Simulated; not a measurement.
## Slab bands of 1 layer of Bi on Au(111)

Aim: the slab bands of 1 layer of Bi on Au(111), with their weight on the outer layers.

Method: plane-wave DFT, PBE, built-in PAW, in the first sound run; inputs show where later runs differ.

Report form: the programs' logs are mostly left out.

## 1. Set-up

The cell holds 9 atoms: 8 Au and 1 Bi. Cell: a = 2.885 Å, b = 2.885 Å, c = 36.845 Å, α = 90.0°, β = 90.0°, γ = 60.0°. Vacuum lies along c.

## 2. Relaxation

The structure is relaxed first, because levels and dipoles at a surface follow the positions of the outer atoms.

The input, input.yaml:

```yaml
crystal:
  lattice:
    - [2.8849956672, 0.0, 0.0]
    - [1.4424978336, 2.4984795376, 0.0]
    - [0.0, 0.0, 36.8447127863]
  atoms:
    - { symbol: Au, position: [0.3333333333, 0.3333333333, 0.244268426] }
    - { symbol: Au, position: [0.6666666667, 0.6666666667, 0.3082013195] }
    - { symbol: Au, position: [0.0, 0.0, 0.372134213] }
    - { symbol: Au, position: [0.3333333333, 0.3333333333, 0.4360671065] }
    - { symbol: Au, position: [0.6666666667, 0.6666666667, 0.5] }
    - { symbol: Au, position: [0.0, 0.0, 0.5639328935] }
    - { symbol: Au, position: [0.3333333333, 0.3333333333, 0.627865787] }
    - { symbol: Au, position: [0.6666666667, 0.6666666667, 0.6917986805] }
    - { symbol: Bi, position: [0.0, 0.0, 0.755731574] }
kpoints:
  mp_grid: { grid: [18, 18, 1] }
hamiltonian:
  xc: pbe
scf:
  occupations: { method: fermi_dirac, width: 0.1 }
  convergence: { dr2_threshold: 1.0e-08 }
efield:
  axis: 3
  dipole_correction: true
  ramp_position: 0.97
  ramp_width: 0.06
relax:
  f_tol: 0.01
  max_steps: 60
  constraints: [{ sites: [2, 3, 4, 5] }]
output:
  write_potential: true
  write_density: true
  volumetric_format: npy
```

On the command line:

```
> dft run input.yaml --threads 4 --pin off --max-ram 12288MiB --backend cpu --events-out ev --progress --plain --runs-dir out
```

Run time: 3.1 min. Hardware: 4 threads of Arm Neoverse V1, shared host; peak memory 1.2 GiB; 12 min of CPU time.

Relaxation path:

| step | energy less that of the first step (eV) | largest force component (eV/Å) |
| --- | --- | --- |
| 1 | 0.0000 | 1.7481 |
| 2 | -0.2527 | 0.4931 |
| 3 | -0.3725 | 0.2908 |
| 4 | -0.4276 | 0.1204 |
| 5 | -0.4432 | 0.0106 |
| 6 | -0.4432 | 0.0010 |

The run keeps the 6 symmetry operations that it works with, so distortions that break them were not tested.

The atoms that moved most (Å):

| atom | dx | dy | dz | length |
| --- | --- | --- | --- | --- |
| Bi9 | 0.000 | 0.000 | 0.798 | 0.798 |
| Au1 | 0.000 | 0.000 | -0.252 | 0.252 |
| Au8 | 0.000 | 0.000 | 0.246 | 0.246 |
| Au7 | 0.000 | 0.000 | 0.106 | 0.106 |
| Au2 | 0.000 | 0.000 | -0.101 | 0.101 |

Numbers from this step:

```
energy at zero smearing        : -117589.1243 eV
work function, upper face      : 3.704 eV
work function, lower face      : 5.275 eV
dipole along the normal        : 0.06255 e·Å
step between the vacuum levels : -1.570 eV
```

The relaxation took 6 steps and lowered the energy by 0.44 eV; the largest force on the free atoms ends at 0.0010 eV/Å.

The work function of the upper face is 3.70 eV.

## 3. Bands and layer weights

Projections on the atoms tell how each level spreads over the atomic layers. In a slab this thin or layered, weight on the outer layers doesn't make a level a surface state.

The input, input.yaml:

```yaml
crystal:
  lattice:
    - [2.8849956672, 0.0, 0.0]
    - [1.4424978336, 2.4984795376, 0.0]
    - [0.0, 0.0, 36.8447127863]
  atoms:
    - { symbol: Au, position: [0.3333333333, 0.3333333333, 0.2374371371] }
    - { symbol: Au, position: [0.6666666667, 0.6666666667, 0.3054631347] }
    - { symbol: Au, position: [0.0, 0.0, 0.372134213] }
    - { symbol: Au, position: [0.3333333333, 0.3333333333, 0.4360671065] }
    - { symbol: Au, position: [0.6666666667, 0.6666666667, 0.5] }
    - { symbol: Au, position: [0.0, 0.0, 0.5639328935] }
    - { symbol: Au, position: [0.3333333333, 0.3333333333, 0.6307390513] }
    - { symbol: Au, position: [0.6666666667, 0.6666666667, 0.6984811375] }
    - { symbol: Bi, position: [0.0, 0.0, 0.7773935845] }
kpoints:
  mp_grid: { grid: [18, 18, 1] }
  band_path:
    path: [[0, 0, 0], [0.5, 0, 0], [0.66666667, 0.33333333, 0], [0, 0, 0]]
    npoints: 24
hamiltonian:
  xc: pbe
scf:
  occupations: { method: fermi_dirac, width: 0.05 }
  convergence: { dr2_threshold: 1.0e-09 }
efield:
  axis: 3
  dipole_correction: true
  ramp_position: 0.97
  ramp_width: 0.06
output:
  fatbands: true
  dos: { projected: true, e_range: [-8, 5] }
  write_potential: true
  write_density: true
  volumetric_format: npy
  elf: true
```

It took 2.1 min on 4 threads; peak memory 1.8 GiB; 8.3 min of CPU time.

This step gave:

```
energy at zero smearing        : -117589.1235 eV
work function, upper face      : 3.723 eV
work function, lower face      : 5.300 eV
dipole along the normal        : 0.06283 e·Å
step between the vacuum levels : -1.577 eV
```

The density of states has structure finer than the step of the table below, so its rows give means over 0.25 eV, whole bins alone (the curve runs from -8 to 2 eV). Peaks (eV: height): -4.450: 27.4, -4.290: 26.3, -4.220: 24.7, -2.980: 25.2, -2.590: 26.7, -2.330: 24.5, -2.100: 27.3.

Density of states against energy, zero at the Fermi level; means over each step:

energy (eV), density of states (states/eV a cell) and a bar:
```
    -7.75        1.2 
    -7.50        1.6 #
    -7.25        2.5 ##
    -7.00        4.4 #####
    -6.75        7.0 ########
    -6.50       10.5 #############
    -6.25       12.9 #################
    -6.00       12.9 #################
    -5.75       12.7 #################
    -5.50       12.4 ################
    -5.25       14.9 ####################
    -5.00       16.0 #####################
    -4.75       16.9 #######################
    -4.50       21.4 #############################
    -4.25       21.8 ##############################
    -4.00       16.9 #######################
    -3.75       15.3 ####################
    -3.50       16.6 ######################
    -3.25       17.3 #######################
    -3.00       17.3 #######################
    -2.75       16.3 ######################
    -2.50       16.6 ######################
    -2.25       18.1 ########################
    -2.00       21.9 ##############################
    -1.75       11.5 ###############
    -1.50        3.6 ###
    -1.25        3.1 ###
    -1.00        3.3 ###
    -0.75        2.8 ##
    -0.50        3.1 ###
    -0.25        3.2 ###
     0.00        2.8 ##
     0.25        3.4 ###
     0.50        2.9 ##
     0.75        2.7 ##
     1.00        3.2 ###
     1.25        3.1 ###
     1.50        2.9 ##
     1.75        2.3 ##
```

Projected DOS per atom over height of the atomic layer and energy from the Fermi level. Layers: Au Au Au Au Au Au Au Au Bi from below.

Ten even steps from '0' (0.02 states/eV) to '9' (3.07 states/eV), each cell a mean:
```
000000000
000000001
000000001
000000002
000000001
000000001
100000012
211110111
777776531
965566751
965555681
866666671
865555671
878777771
578888791
456666672
464444551
355545550
145665420
012332110
001111000
000000000
```
Columns: height of the atomic layer (Å) from 8.75 to 28.6 (not evenly spaced); rows upwards: energy from the Fermi level (eV) from -7.96 to 1.95.

Shares of the projected weight; 9 atomic layers. The electronic bands at the labelled points (eV, zero at the Fermi level):

```
  point  band 81  band 82  band 83  band 84  band 85  band 86  band 87  band 88
      Γ    -2.33    -2.10    -2.10    -2.09    -1.96    -1.96    -0.40     0.38
halfway    -2.09    -2.06    -1.91    -1.34    -0.53     0.40     1.09     1.74
      M    -0.19     0.37     0.83     1.09     1.15     1.20     1.52     1.73
halfway     0.62     1.34     1.48     1.66     1.88     2.16     2.31     2.57
      K     1.68     2.64     2.68     2.69     2.87     3.04     3.14     3.22
halfway    -2.09    -1.99    -1.58    -0.88    -0.08     0.59     0.92     2.13
      Γ    -2.33    -2.10    -2.10    -2.09    -1.96    -1.96    -0.40     0.38
```

Of the projections kept (top two layers, bottom two layers, interior), the largest for each band there; the rest of the weight can lie on other orbitals:

```csv
point,band 81,band 82,band 83,band 84,band 85,band 86,band 87,band 88
Γ,interior 0.65,interior 0.60,interior 0.60,bottom two layers 0.39,bottom two layers 0.56,bottom two layers 0.56,bottom two layers 0.52,top two layers 0.58
M,top two layers 0.67,interior 0.64,interior 0.82,interior 0.78,interior 0.92,interior 0.71,bottom two layers 0.74,top two layers 0.78
K,top two layers 0.99,interior 0.53,interior 0.96,interior 0.98,top two layers 0.57,interior 0.87,interior 0.97,bottom two layers 0.54
Γ,interior 0.65,interior 0.60,interior 0.60,bottom two layers 0.39,bottom two layers 0.56,bottom two layers 0.56,bottom two layers 0.52,top two layers 0.58
```

Surface states, by row:

```
point  level (eV from the Fermi level)  share on the top two layers  share on the bottom two layers
    K                            1.676                       0.9854                         1.04e-6
    M                           -1.287                            0                           0.999
    M                          -0.6081                       0.7737                         0.09398
    M                            1.731                       0.7777                               0
```

Valence density in the ca plane at fractional y = 0.000, with atoms of Au and Bi within 0.2 Å of it. It is the smooth field of the valence electrons, not physical close to the nuclei.

Ten steps, logarithmic in the rise over the least value, from '0' (0 e/Å³) to '9' (13 e/Å³), each cell a mean:
```
22589974212221111222111357886310000000000000
22467753222322112232211246764210000000000000
22234432223443222444311123432110000000000000
32122221234553223455321122222100000000000000
32223321234543223454321123332100000000000000
22356642223332112333211235553210000000000000
22578864222221111222111257875310000000000000
23689985211211111121111368886310000000000000
```
Columns run along c (16.0 Å, from fractional 0.52 to 0.96 of the cell), rows up along a (2.9 Å). Atoms in or near the plane, at fractional coordinates: Au at (0.56, 0.00), Bi at (0.78, 0.00).

ELF in the ca plane at fractional y = 0.000, with atoms of Au and Bi within 0.2 Å of it. It is the smooth field of the valence electrons, not physical close to the nuclei.

Ten even steps from '0' (0.00) to '9' (0.72), each cell a mean:
```
23579874222222112222224552125676410000000000
22467753223332222333323455456665210000000000
32334432234543223444322345555543100000000000
32223222235554223555432234444331100000000000
32233332234553223455422344555432100000000000
32356643233433223343322455555654200000000000
23578864222322112233223553236675310000000000
23589974222222112222224552315676420000000000
```
Columns run along c (16.0 Å, from fractional 0.52 to 0.96 of the cell), rows up along a (2.9 Å). Atoms in or near the plane, at fractional coordinates: Au at (0.56, 0.00), Bi at (0.78, 0.00).

Electrostatic potential energy in the ca plane at fractional y = 0.000, with atoms of Au and Bi within 0.2 Å of it. With pseudopotentials it is smooth inside the atoms' cores, unlike the true potential.

Ten even steps from '0' (-50 eV) to '9' (15 eV), each cell a mean:
```
98621127999999999999999730002799999999999999
99742358999889999989999862126899999999999999
99987789997678999767899987678999999999999999
89999999986568998656899998889999999999999999
89998899987668998766899988788999999999999999
99864579998889999888999875347899999999999999
99631147999999999999999840004799999999999999
98511126999999999999999720001799999999999999
```
Columns run along c (16.0 Å, from fractional 0.52 to 0.96 of the cell; values clipped at the 3rd and 97th percentile), rows up along a (2.9 Å). Atoms in or near the plane, at fractional coordinates: Au at (0.56, 0.00), Bi at (0.78, 0.00).

The work function of the upper face is 3.72 eV.

## 4. With spin-orbit coupling

This step: plane-wave DFT, PBE, fully relativistic PAW with spin-orbit coupling.

Heavy atoms split their bands by spin-orbit coupling, so the bands are run again with fully relativistic files.

input.yaml, the sections that differ from step 3:

```yaml
hamiltonian:
  xc: pbe
  pseudopotentials: { kind: paw_fr }
magnetization:
  noncollinear: true
  spin_orbit: true
scf:
  occupations: { method: fermi_dirac, width: 0.05 }
  convergence: { dr2_threshold: 1.0e-08 }
output:
  fatbands: true
  write_potential: true
  write_density: true
  volumetric_format: npy
kpoints:
  mp_grid: { grid: [18, 18, 1] }
  band_path:
    path: [[0, 0, 0], [0.5, 0, 0], [0.66666667, 0.33333333, 0], [0, 0, 0]]
    npoints: 14
# crystal, efield: as in step 3
```

It took 13 min on 4 threads; peak memory 5.9 GiB.

Numbers from this step:

```
energy at zero smearing        : -117930.8442 eV
work function, upper face      : 3.571 eV
work function, lower face      : 5.311 eV
dipole along the normal        : 0.06928 e·Å
step between the vacuum levels : -1.739 eV
```

Shares of the projected weight; 9 atomic layers. The electronic bands at the labelled points (eV, zero at the Fermi level):

```csv
point,band 165,band 166,band 167,band 168,band 169,band 170,band 171,band 172
Γ,-1.94,-1.94,-1.92,-1.92,-1.72,-1.72,-1.59,-1.59
halfway,-1.82,-1.77,-1.28,-1.26,-0.56,-0.51,0.31,0.40
M,0.74,0.74,0.93,0.93,1.04,1.04,1.11,1.11
halfway,1.42,1.43,1.60,1.62,1.82,1.83,2.08,2.09
K,2.62,2.62,2.63,2.64,2.84,2.86,2.99,2.99
halfway,-1.48,-1.46,-0.88,-0.87,-0.22,-0.13,0.48,0.62
Γ,-1.94,-1.94,-1.92,-1.92,-1.72,-1.72,-1.59,-1.59
```

Of the projections kept (top two layers, bottom two layers, interior), the largest for each band there; the rest of the weight can lie on other orbitals:

```csv
point,band 165,band 166,band 167,band 168,band 169,band 170,band 171,band 172
Γ,interior 0.65,interior 0.65,bottom two layers 0.55,bottom two layers 0.55,interior 0.72,interior 0.72,bottom two layers 0.70,bottom two layers 0.70
M,interior 0.80,interior 0.80,interior 0.55,interior 0.55,interior 0.91,interior 0.91,interior 0.77,interior 0.77
K,interior 0.96,interior 0.93,interior 0.95,interior 0.97,top two layers 0.61,top two layers 0.64,interior 0.82,interior 0.87
Γ,interior 0.65,interior 0.65,bottom two layers 0.55,bottom two layers 0.55,interior 0.72,interior 0.72,bottom two layers 0.70,bottom two layers 0.70
```

Surface states, by row:

```csv
point,level (eV from the Fermi level),share on the top two layers,share on the bottom two layers
K,-2.99,0.9948,0
K,-2.822,1.41e-5,0.9939
K,1.746,0.9849,2.11e-6
K,1.795,0.9742,2.11e-6
M,-0.7324,0.5778,0.1812
M,-0.7324,0.5778,0.1812
M,1.65,0.7453,0
M,1.65,0.7453,0
```

The work function of the upper face is 3.57 eV.

## 5. Close to the zone centre

A Rashba splitting shows at small k, so a short path out of the zone centre is sampled finely.

Changes to input.yaml since step 4:

```diff
@@ -36,4 +36,2 @@
   mp_grid: { grid: [18, 18, 1] }
-  band_path:
-    path: [[0, 0, 0], [0.5, 0, 0], [0.66666667, 0.33333333, 0], [0, 0, 0]]
-    npoints: 14
+  band_path: { path: [[0, 0, 0], [0.1193, 0, 0]], npoints: 30 }
```

Run time: 11 min. Hardware: 4 threads; peak memory 5.9 GiB; 45 min of CPU time.

Shares of the projected weight; 9 atomic layers. Electronic bands along the path, in eV, zero at the Fermi level:

```csv
point,band 171,band 172,band 173,band 174,band 175,band 176,band 177,band 178
Γ,-1.59,-1.59,-0.47,-0.47,0.34,0.34,2.95,2.95
halfway,-1.30,-1.26,-0.23,-0.08,0.47,0.58,3.02,3.02
end,-0.74,-0.68,0.38,0.49,1.04,1.14,3.21,3.22
```

Of the projections kept (top two layers, bottom two layers, interior), the largest for each band there; the rest of the weight can lie on other orbitals:

```csv
point,band 171,band 172,band 173,band 174,band 175,band 176,band 177,band 178
Γ,bottom two layers 0.70,bottom two layers 0.70,bottom two layers 0.60,bottom two layers 0.60,top two layers 0.58,top two layers 0.58,interior 0.56,interior 0.56
end,interior 0.59,interior 0.58,interior 0.59,interior 0.57,top two layers 0.43,top two layers 0.49,interior 0.62,interior 0.52
```

Surface states, by row:

| point | level (eV from the Fermi level) | share on the top two layers | share on the bottom two layers |
| --- | --- | --- | --- |
| end | -2.999 | 0.04552 | 0.7679 |
| end | -1.781 | 0.05931 | 0.7583 |

The levels on this short path go into the next step.

## 6. Spin splitting

This step: plane-wave DFT, PBE, fully relativistic PAW with spin-orbit coupling; spin splitting near the zone centre.

Levels that meet at the zone centre are followed outwards; a split that grows in proportion to k gives the Rashba parameter as ΔE/2k.

Numbers from this step:

| Quantity | Value |
| --- | --- |
| largest split over 2k that stays linear in k | 0.8033 eV Å |

Groups of levels that meet at the zone centre and whose split, tested at two k, grows in proportion to k or stays under 1 meV; groups that fail this test are left out. Spin splitting, by row:

```
level at the first point (eV from the Fermi level)  states  split at k = 0.030 1/A (eV)  split over 2k (eV Å)
                                            -2.348       2                       0.0464                0.7733
                                            -1.725       2                      1.00e-4                     0
                                           -0.4678       2                       0.0482                0.8033
                                            0.3419       2                       0.0273                 0.455
```

(Continued in part 2 of 2.)

[Logs are printed without paths, hosts, clocks, repeated set-up lines and the standing remarks that a program may print on its own settings, such as how far it seeks lower states.]

[Hosts, paths, dates, database ids (printed as entryN), source tags and the programs' standing remarks are cut or masked in the printed files.]

[Maps of the electrostatic potential energy from the program leave out the sawtooth potential of an applied field or a dipole correction, so their vacuum need not be flat; planar profiles and work functions include it.]

[The density of states shown here was stored with 400 of the rows of the run's finer table, so its peaks can read low, often by over a quarter, or be missed, and its means over a window can be off by a tenth or more.]
